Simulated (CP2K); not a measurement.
# Inner-shell spectrum of hexatriene, part 2 of 2

Wanted: line positions and strengths at the C K edge of hexatriene.

CP2K 2026.2; core excitations of hexatriene by linear-response TDDFT with core-valence separation.

So far. Step 2 (Geometry): The optimisation converged. Bond lengths (Å): C1–C2 1.349, C2–C3 1.445, C3–C4 1.360, C4–C5 1.445, C5–C6 1.349, C–H 1.089 to 1.095.

**4. GW2X correction, C K edge**

Level of this step: core excitations by linear-response TDDFT with core-valence separation, all-electron GAPW, PBEh(45%), GW2X correction of the core level (CP2K).

Changed: GW2X switched on. The orbitals of the earlier run with this functional and basis are copied in, so most of the SCF is skipped.

run.inp

```
&GLOBAL
  PROJECT mol
  RUN_TYPE ENERGY
  PRINT_LEVEL LOW
  PREFERRED_DIAG_LIBRARY SCALAPACK
&END GLOBAL
&FORCE_EVAL
  &DFT
    BASIS_SET_FILE_NAME EMSL_BASIS_SETS
    POTENTIAL_FILE_NAME POTENTIAL
    AUTO_BASIS RI_XAS MEDIUM
    CHARGE 0
    &MGRID
      CUTOFF 300
      REL_CUTOFF 50
      NGRIDS 5
    &END MGRID
    &QS
      METHOD GAPW
    &END QS
    &POISSON
      PERIODIC NONE
      PSOLVER WAVELET
    &END POISSON
    &SCF
      SCF_GUESS RESTART
      EPS_SCF 1.0E-07
      MAX_SCF 60
    &END SCF
    &XC
      &XC_FUNCTIONAL
        &HYB_GGA_XC_PBEH
          _BETA 0.45
        &END HYB_GGA_XC_PBEH
      &END XC_FUNCTIONAL
      &HF
        FRACTION 0.45
        &MEMORY
          MAX_MEMORY 6000
        &END MEMORY
      &END HF
    &END XC
    &XAS_TDP
      &DONOR_STATES
        DEFINE_EXCITED BY_INDEX
        ATOM_LIST 1 2 3
        STATE_TYPES 1s 1s 1s
        N_SEARCH 6
        LOCALIZE
      &END DONOR_STATES
      TAMM_DANCOFF T
      N_EXCITED 30
      GRID C 150 200
      &KERNEL
        RI_REGION 3
        &XC_FUNCTIONAL
          &HYB_GGA_XC_PBEH
            _BETA 0.45
          &END HYB_GGA_XC_PBEH
        &END XC_FUNCTIONAL
        &EXACT_EXCHANGE
          FRACTION 0.45
        &END EXACT_EXCHANGE
      &END KERNEL
      &GW2X
      &END GW2X
    &END XAS_TDP
    &LOCALIZE
    &END LOCALIZE
  &END DFT
  &SUBSYS
    &CELL
      ABC 16 16 16
      PERIODIC NONE
    &END CELL
    &TOPOLOGY
      &CENTER_COORDINATES
      &END CENTER_COORDINATES
    &END TOPOLOGY
    &COORD
      C     0.346180    3.063490    0.050565
      C     0.205453    1.819088    0.551899
      C     0.069814    0.627153   -0.252827
      C    -0.069814   -0.627153    0.252827
      C    -0.205453   -1.819088   -0.551899
      C    -0.346180   -3.063490   -0.050565
      H     0.365012    3.240779   -1.026095
      H     0.444862    3.932512    0.699332
      H     0.190595    1.681270    1.637212
      H     0.084227    0.759820   -1.339346
      H    -0.084227   -0.759820    1.339346
      H    -0.190595   -1.681270   -1.637212
      H    -0.365012   -3.240779    1.026095
      H    -0.444862   -3.932512   -0.699332
    &END COORD
    &KIND C
      BASIS_SET aug-cc-pVDZ
      POTENTIAL ALL
    &END KIND
    &KIND H
      BASIS_SET aug-cc-pVDZ
      POTENTIAL ALL
    &END KIND
  &END SUBSYS
&END FORCE_EVAL
```

Run with:

```sh
> OMP_NUM_THREADS=2 cp2k.psmp -i run.inp -o run.out
```

Numbers of over 12 decimals in the logs are rounded to 6 here.

The log of the run:

```text
 [... SCF ...]
 Total energy:                                              -233.156843
 [...]
  # Start of calculations for donor state of type 1s for atom   2 of kind C
    The following localized MO(s) have been associated with the donor state(s)
    based on the overlap with the components of a minimal STO basis:
                                             Spin   MO index     overlap(sum)
                                                1          1          0.97988
    The next best overlap for spin 1 is 0.00000 for MO with index    1
    Mulliken population analysis retricted to the associated MO(s) yields:
                                                  Spin  MO index     charge
                                                     1         1      0.978
    - GW2X correction for donor MO with spin  1 and MO index    1:
                             iteration                convergence (eV)
                                     1                       11.096666
                                     2                        1.949022
                                     3                        0.024015
                                     4                        0.000003
      Final GW2X shift for this donor MO (eV):   6.035463
    Calculations done:
    First singlet XAS excitation energy (eV):                287.094442
    Ionization potentials for XPS (GW2X):                    292.273643
  # Start of calculations for donor state of type 1s for atom   3 of kind C
    The following localized MO(s) have been associated with the donor state(s)
    based on the overlap with the components of a minimal STO basis:
                                             Spin   MO index     overlap(sum)
                                                1          4          0.97505
    The next best overlap for spin 1 is 0.00000 for MO with index    1
    Mulliken population analysis retricted to the associated MO(s) yields:
                                                  Spin  MO index     charge
                                                     1         4      0.973
    - GW2X correction for donor MO with spin  1 and MO index    4:
                             iteration                convergence (eV)
[...]
Final GW2X shift for this donor MO (eV):   5.791982
    Calculations done:
    First singlet XAS excitation energy (eV):                286.570090
    Ionization potentials for XPS (GW2X):                    292.014556
  # Computing the RI 3-center Exchange integrals for batch    2(/   2) of 1 atoms of kind: C
  # Start of calculations for donor state of type 1s for atom   1 of kind C
    The following localized MO(s) have been associated with the donor state(s)
    based on the overlap with the components of a minimal STO basis:
                                             Spin   MO index     overlap(sum)
                                                1          5          0.98316
    The next best overlap for spin 1 is 0.00000 for MO with index    1
    Mulliken population analysis retricted to the associated MO(s) yields:
                                                  Spin  MO index     charge
                                                     1         5      0.982
    - GW2X correction for donor MO with spin  1 and MO index    5:
                             iteration                convergence (eV)
[...]
3                        0.052013
                                     4                        0.000018
      Final GW2X shift for this donor MO (eV):   5.819652
    Calculations done:
    First singlet XAS excitation energy (eV):                286.330237
    Ionization potentials for XPS (GW2X):                    291.793855
  !===========================================================================!
  !     End of TDDFPT driven X-rays absorption spectroscopy calculations      !
  !===========================================================================!
 ENERGY| Total FORCE_EVAL ( QS ) energy [hartree]           -231.821184
```

The job ended after 45 s (2 threads of Arm Neoverse V1, shared host; peak memory 3.2 GiB; 79 s of CPU time).

The closing ENERGY line (-231.821 Ha) differs from the SCF total energy (-233.157 Ha); it is printed after the GW2X step and isn't used here.

Against PBEh(45%) in aug-cc-pVDZ, the leading lines move by +5.82 eV (C1, to 286.33), +6.03 eV (C2, to 287.09) and +5.79 eV (C3, to 286.57).

```csv
atom,GW2X shift (eV),core ionisation energy (eV),leading line (eV),term value (eV)
C1,5.82,291.79,286.33,5.46
C2,6.04,292.27,287.09,5.18
C3,5.79,292.01,286.57,5.44
```

**5. Another basis, C K edge**

Changed: basis from aug-cc-pVDZ to 6-311G**.

run.inp

```
&GLOBAL
  PROJECT mol
  RUN_TYPE ENERGY
  PRINT_LEVEL LOW
  PREFERRED_DIAG_LIBRARY SCALAPACK
&END GLOBAL
&FORCE_EVAL
  &DFT
    BASIS_SET_FILE_NAME EMSL_BASIS_SETS
    POTENTIAL_FILE_NAME POTENTIAL
    AUTO_BASIS RI_XAS MEDIUM
    CHARGE 0
    &MGRID
      CUTOFF 300
      REL_CUTOFF 50
      NGRIDS 5
    &END MGRID
    &QS
      METHOD GAPW
    &END QS
    &POISSON
      PERIODIC NONE
      PSOLVER WAVELET
    &END POISSON
    &SCF
      SCF_GUESS ATOMIC
      EPS_SCF 1.0E-07
      MAX_SCF 60
    &END SCF
    &XC
      &XC_FUNCTIONAL
        &HYB_GGA_XC_PBEH
          _BETA 0.45
        &END HYB_GGA_XC_PBEH
      &END XC_FUNCTIONAL
      &HF
        FRACTION 0.45
        &MEMORY
          MAX_MEMORY 6000
        &END MEMORY
      &END HF
    &END XC
    &XAS_TDP
      &DONOR_STATES
        DEFINE_EXCITED BY_INDEX
        ATOM_LIST 1 2 3
        STATE_TYPES 1s 1s 1s
        N_SEARCH 6
        LOCALIZE
      &END DONOR_STATES
      TAMM_DANCOFF T
      N_EXCITED 30
      GRID C 150 200
      &KERNEL
        RI_REGION 3
        &XC_FUNCTIONAL
          &HYB_GGA_XC_PBEH
            _BETA 0.45
          &END HYB_GGA_XC_PBEH
        &END XC_FUNCTIONAL
        &EXACT_EXCHANGE
          FRACTION 0.45
        &END EXACT_EXCHANGE
      &END KERNEL
    &END XAS_TDP
    &LOCALIZE
    &END LOCALIZE
  &END DFT
  &SUBSYS
    &CELL
      ABC 16 16 16
      PERIODIC NONE
    &END CELL
    &TOPOLOGY
      &CENTER_COORDINATES
      &END CENTER_COORDINATES
    &END TOPOLOGY
    &COORD
      C     0.346180    3.063490    0.050565
      C     0.205453    1.819088    0.551899
      C     0.069814    0.627153   -0.252827
      C    -0.069814   -0.627153    0.252827
      C    -0.205453   -1.819088   -0.551899
      C    -0.346180   -3.063490   -0.050565
      H     0.365012    3.240779   -1.026095
      H     0.444862    3.932512    0.699332
      H     0.190595    1.681270    1.637212
      H     0.084227    0.759820   -1.339346
      H    -0.084227   -0.759820    1.339346
      H    -0.190595   -1.681270   -1.637212
      H    -0.365012   -3.240779    1.026095
      H    -0.444862   -3.932512   -0.699332
    &END COORD
    &KIND C
      BASIS_SET 6-311G**
      POTENTIAL ALL
    &END KIND
    &KIND H
      BASIS_SET 6-311G**
      POTENTIAL ALL
    &END KIND
  &END SUBSYS
&END FORCE_EVAL
```

The log of the run:

```text
 [... SCF ...]
 Total energy:                                              -233.182308
 [...]
  # Start of calculations for donor state of type 1s for atom   2 of kind C
    The following localized MO(s) have been associated with the donor state(s)
    based on the overlap with the components of a minimal STO basis:
                                             Spin   MO index     overlap(sum)
                                                1          2          0.99939
[...]
Mulliken population analysis retricted to the associated MO(s) yields:
                                                  Spin  MO index     charge
                                                     1         5      1.001
    Calculations done:
    First singlet XAS excitation energy (eV):                280.180045
  !===========================================================================!
  !     End of TDDFPT driven X-rays absorption spectroscopy calculations      !
  !===========================================================================!
 ENERGY| Total FORCE_EVAL ( QS ) energy [hartree]           -233.182308
```

Elapsed: 84 s, on 2 threads; peak memory 2.4 GiB; 2.2 min of CPU time.

Against PBEh(45%) in aug-cc-pVDZ, the leading lines move by -0.33 eV (C1, to 280.18), -0.26 eV (C2, to 280.80) and -0.24 eV (C3, to 280.54). The next line of C1 over the strength cut lies 4.44 eV higher, against 3.64.

```csv
atom,energy (eV),states,"strength, one atom"
"C1 (bonded to C and 2 H), 2 alike",280.18,1,0.0495
,284.62,1,0.0133
,284.80,1,0.0029
,284.82,1,0.0306
"C2 (bonded to 2 C and H), 2 alike",280.80,1,0.0426
,283.74,1,0.0187
,284.74,1,0.0245
,286.81,2,0.0055
"C3 (bonded to 2 C and H), 2 alike",280.54,1,0.0445
,284.31,1,0.0130
,284.78,1,0.0250
,285.87,1,0.0024
```

**6. A changed run, C K edge**

In this try the input is made faulty on purpose, to show what that does.

run.inp

```
&GLOBAL
  PROJECT mol
  RUN_TYPE ENERGY
  PRINT_LEVEL LOW
  PREFERRED_DIAG_LIBRARY SCALAPACK
&END GLOBAL
&FORCE_EVAL
  &DFT
    BASIS_SET_FILE_NAME EMSL_BASIS_SETS
    POTENTIAL_FILE_NAME POTENTIAL
    AUTO_BASIS RI_XAS MEDIUM
    CHARGE 0
    &MGRID
      CUTOFF 300
      REL_CUTOFF 50
      NGRIDS 5
    &END MGRID
    &QS
      METHOD GAPW
    &END QS
    &POISSON
      PERIODIC NONE
      PSOLVER WAVELET
    &END POISSON
    &SCF
      SCF_GUESS ATOMIC
      EPS_SCF 1.0E-07
      MAX_SCF 60
    &END SCF
    &XC
      &XC_FUNCTIONAL
        &HYB_GGA_XC_PBEH
          _BETA 0.45
        &END HYB_GGA_XC_PBEH
      &END XC_FUNCTIONAL
      &HF
        FRACTION 0.45
        &MEMORY
          MAX_MEMORY 6000
        &END MEMORY
      &END HF
    &END XC
    &XAS_TDP
      &DONOR_STATES
        DEFINE_EXCITED BY_INDEX
        ATOM_LIST 1 2 3
        STATE_TYPES 1s 1s 1s
        N_SEARCH 6
        LOCALIZE
      &END DONOR_STATES
      TAMM_DANCOFF T
      N_EXCITED 30
      GRID C 150 200
      &KERNEL
        RI_REGION 3
        &XC_FUNCTIONAL
          &HYB_GGA_XC_PBEH
            _BETA 0.45
          &END HYB_GGA_XC_PBEH
        &END XC_FUNCTIONAL
        &EXACT_EXCHANGE
          FRACTION 0.45
        &END EXACT_EXCHANGE
      &END KERNEL
    &END XAS_TDP
    &LOCALIZE
    &END LOCALIZE
  &END DFT
  &SUBSYS
    &CELL
      ABC 16 16 16
      PERIODIC NONE
    &END CELL
    &TOPOLOGY
      &CENTER_COORDINATES
      &END CENTER_COORDINATES
    &END TOPOLOGY
    &COORD
      C     0.346180    3.063490    0.050565
      C     0.205453    1.819088    0.551899
      C     0.069814    0.627153   -0.252827
      C    -0.069814   -0.627153    0.252827
      C    -0.205453   -1.819088   -0.551899
      C    -0.346180   -3.063490   -0.050565
      H     0.365012    3.240779   -1.026095
      H     0.444862    3.932512    0.699332
      H     0.190595    1.681270    1.637212
      H     0.084227    0.759820   -1.339346
      H    -0.084227   -0.759820    1.339346
      H    -0.190595   -1.681270   -1.637212
      H    -0.365012   -3.240779    1.026095
      H    -0.444862   -3.932512   -0.699332
    &END COORD
    &KIND C
      BASIS_SET 3-21G*
      POTENTIAL ALL
    &END KIND
    &KIND H
      BASIS_SET 3-21G*
      POTENTIAL ALL
    &END KIND
  &END SUBSYS
&END FORCE_EVAL
```

The log of the run:

```text
 [... SCF ...]
 *** WARNING in hfx_energy_potential.F:637 :: The Kohn Sham matrix is not ***
 Total energy:                                              -231.851508
 [...]
  # Start of calculations for donor state of type 1s for atom   2 of kind C
    The following localized MO(s) have been associated with the donor state(s)
    based on the overlap with the components of a minimal STO basis:
                                             Spin   MO index     overlap(sum)
[...]
Mulliken population analysis retricted to the associated MO(s) yields:
                                                  Spin  MO index     charge
                                                     1         6      0.994
    Calculations done:
    First singlet XAS excitation energy (eV):                279.012696
  !===========================================================================!
  !     End of TDDFPT driven X-rays absorption spectroscopy calculations      !
  !===========================================================================!
 ENERGY| Total FORCE_EVAL ( QS ) energy [hartree]           -231.851508
```

The job ended after 75 s (2 threads; peak memory 2.3 GiB; 1.9 min of CPU time).

The input has a fault: the basis is far too small. Against PBEh(45%) in aug-cc-pVDZ, the leading lines move by -1.50 eV (C1, to 279.01), -1.33 eV (C2, to 279.73) and -1.34 eV (C3, to 279.44); the strength of C1's goes from 0.0478 to 0.0455. The next line of C1 over the strength cut lies 4.81 eV higher, against 3.64.

```csv
atom,energy (eV),states,"strength, one atom"
"C1 (bonded to C and 2 H), 2 alike",279.01,1,0.0455
,283.82,1,0.0033
,284.64,1,0.0364
,284.77,1,0.0176
"C2 (bonded to 2 C and H), 2 alike",279.73,1,0.0385
,282.75,1,0.0180
,284.64,1,0.0304
,286.59,1,0.0057
"C3 (bonded to 2 C and H), 2 alike",279.44,1,0.0408
,283.45,1,0.0117
,284.66,1,0.0313
,285.19,1,0.0042
```

**7. The C K edge level by level**

```csv
level,exact exchange (%),C1 (eV),C2 (eV),C3 (eV)
PBEh(45%),45,280.51,281.06,280.78
PBEh(45%) + GW2X,45,286.33,287.09,286.57
```

Leading lines.

**8. What came out**

```yaml
c_1s_ionisation_energy_pbeh_45_gw2x: C1 291.79, C2 292.27 and C3 292.01 eV
c_k_edge_leading_lines_pbeh_45_gw2x: C1 286.33 eV, C2 287.09 eV and C3 286.57 eV
```

What this shows: At PBEh(45%) + GW2X the leading lines run from C1 (bonded to C and 2 H) to C2 (bonded to 2 C and H) over 0.76 eV. Not shown: PBE at the C K edge, which gave a spurious low root or one that runs against the share of exact exchange. Lines are vertical, at one geometry, with no vibrational structure. GW2X ionisation energies and lines can be off by 1 to 2 eV either way, and a good line position may hide errors that cancel. These values hold no scalar relativity, about 0.1 eV for C 1s. Rydberg lines, and the discretised continuum above threshold, depend on the basis and the box.

[Banner, clock and machine lines of the logs are left out without a mark of their own.]

[Logs are printed without paths, hosts, clocks, repeated set-up lines and the standing remarks that a program may print on its own settings, such as how far it seeks lower states.]

[Hosts, paths, dates, database ids (printed as entryN), source tags and the programs' standing remarks are cut or masked in the printed files.]
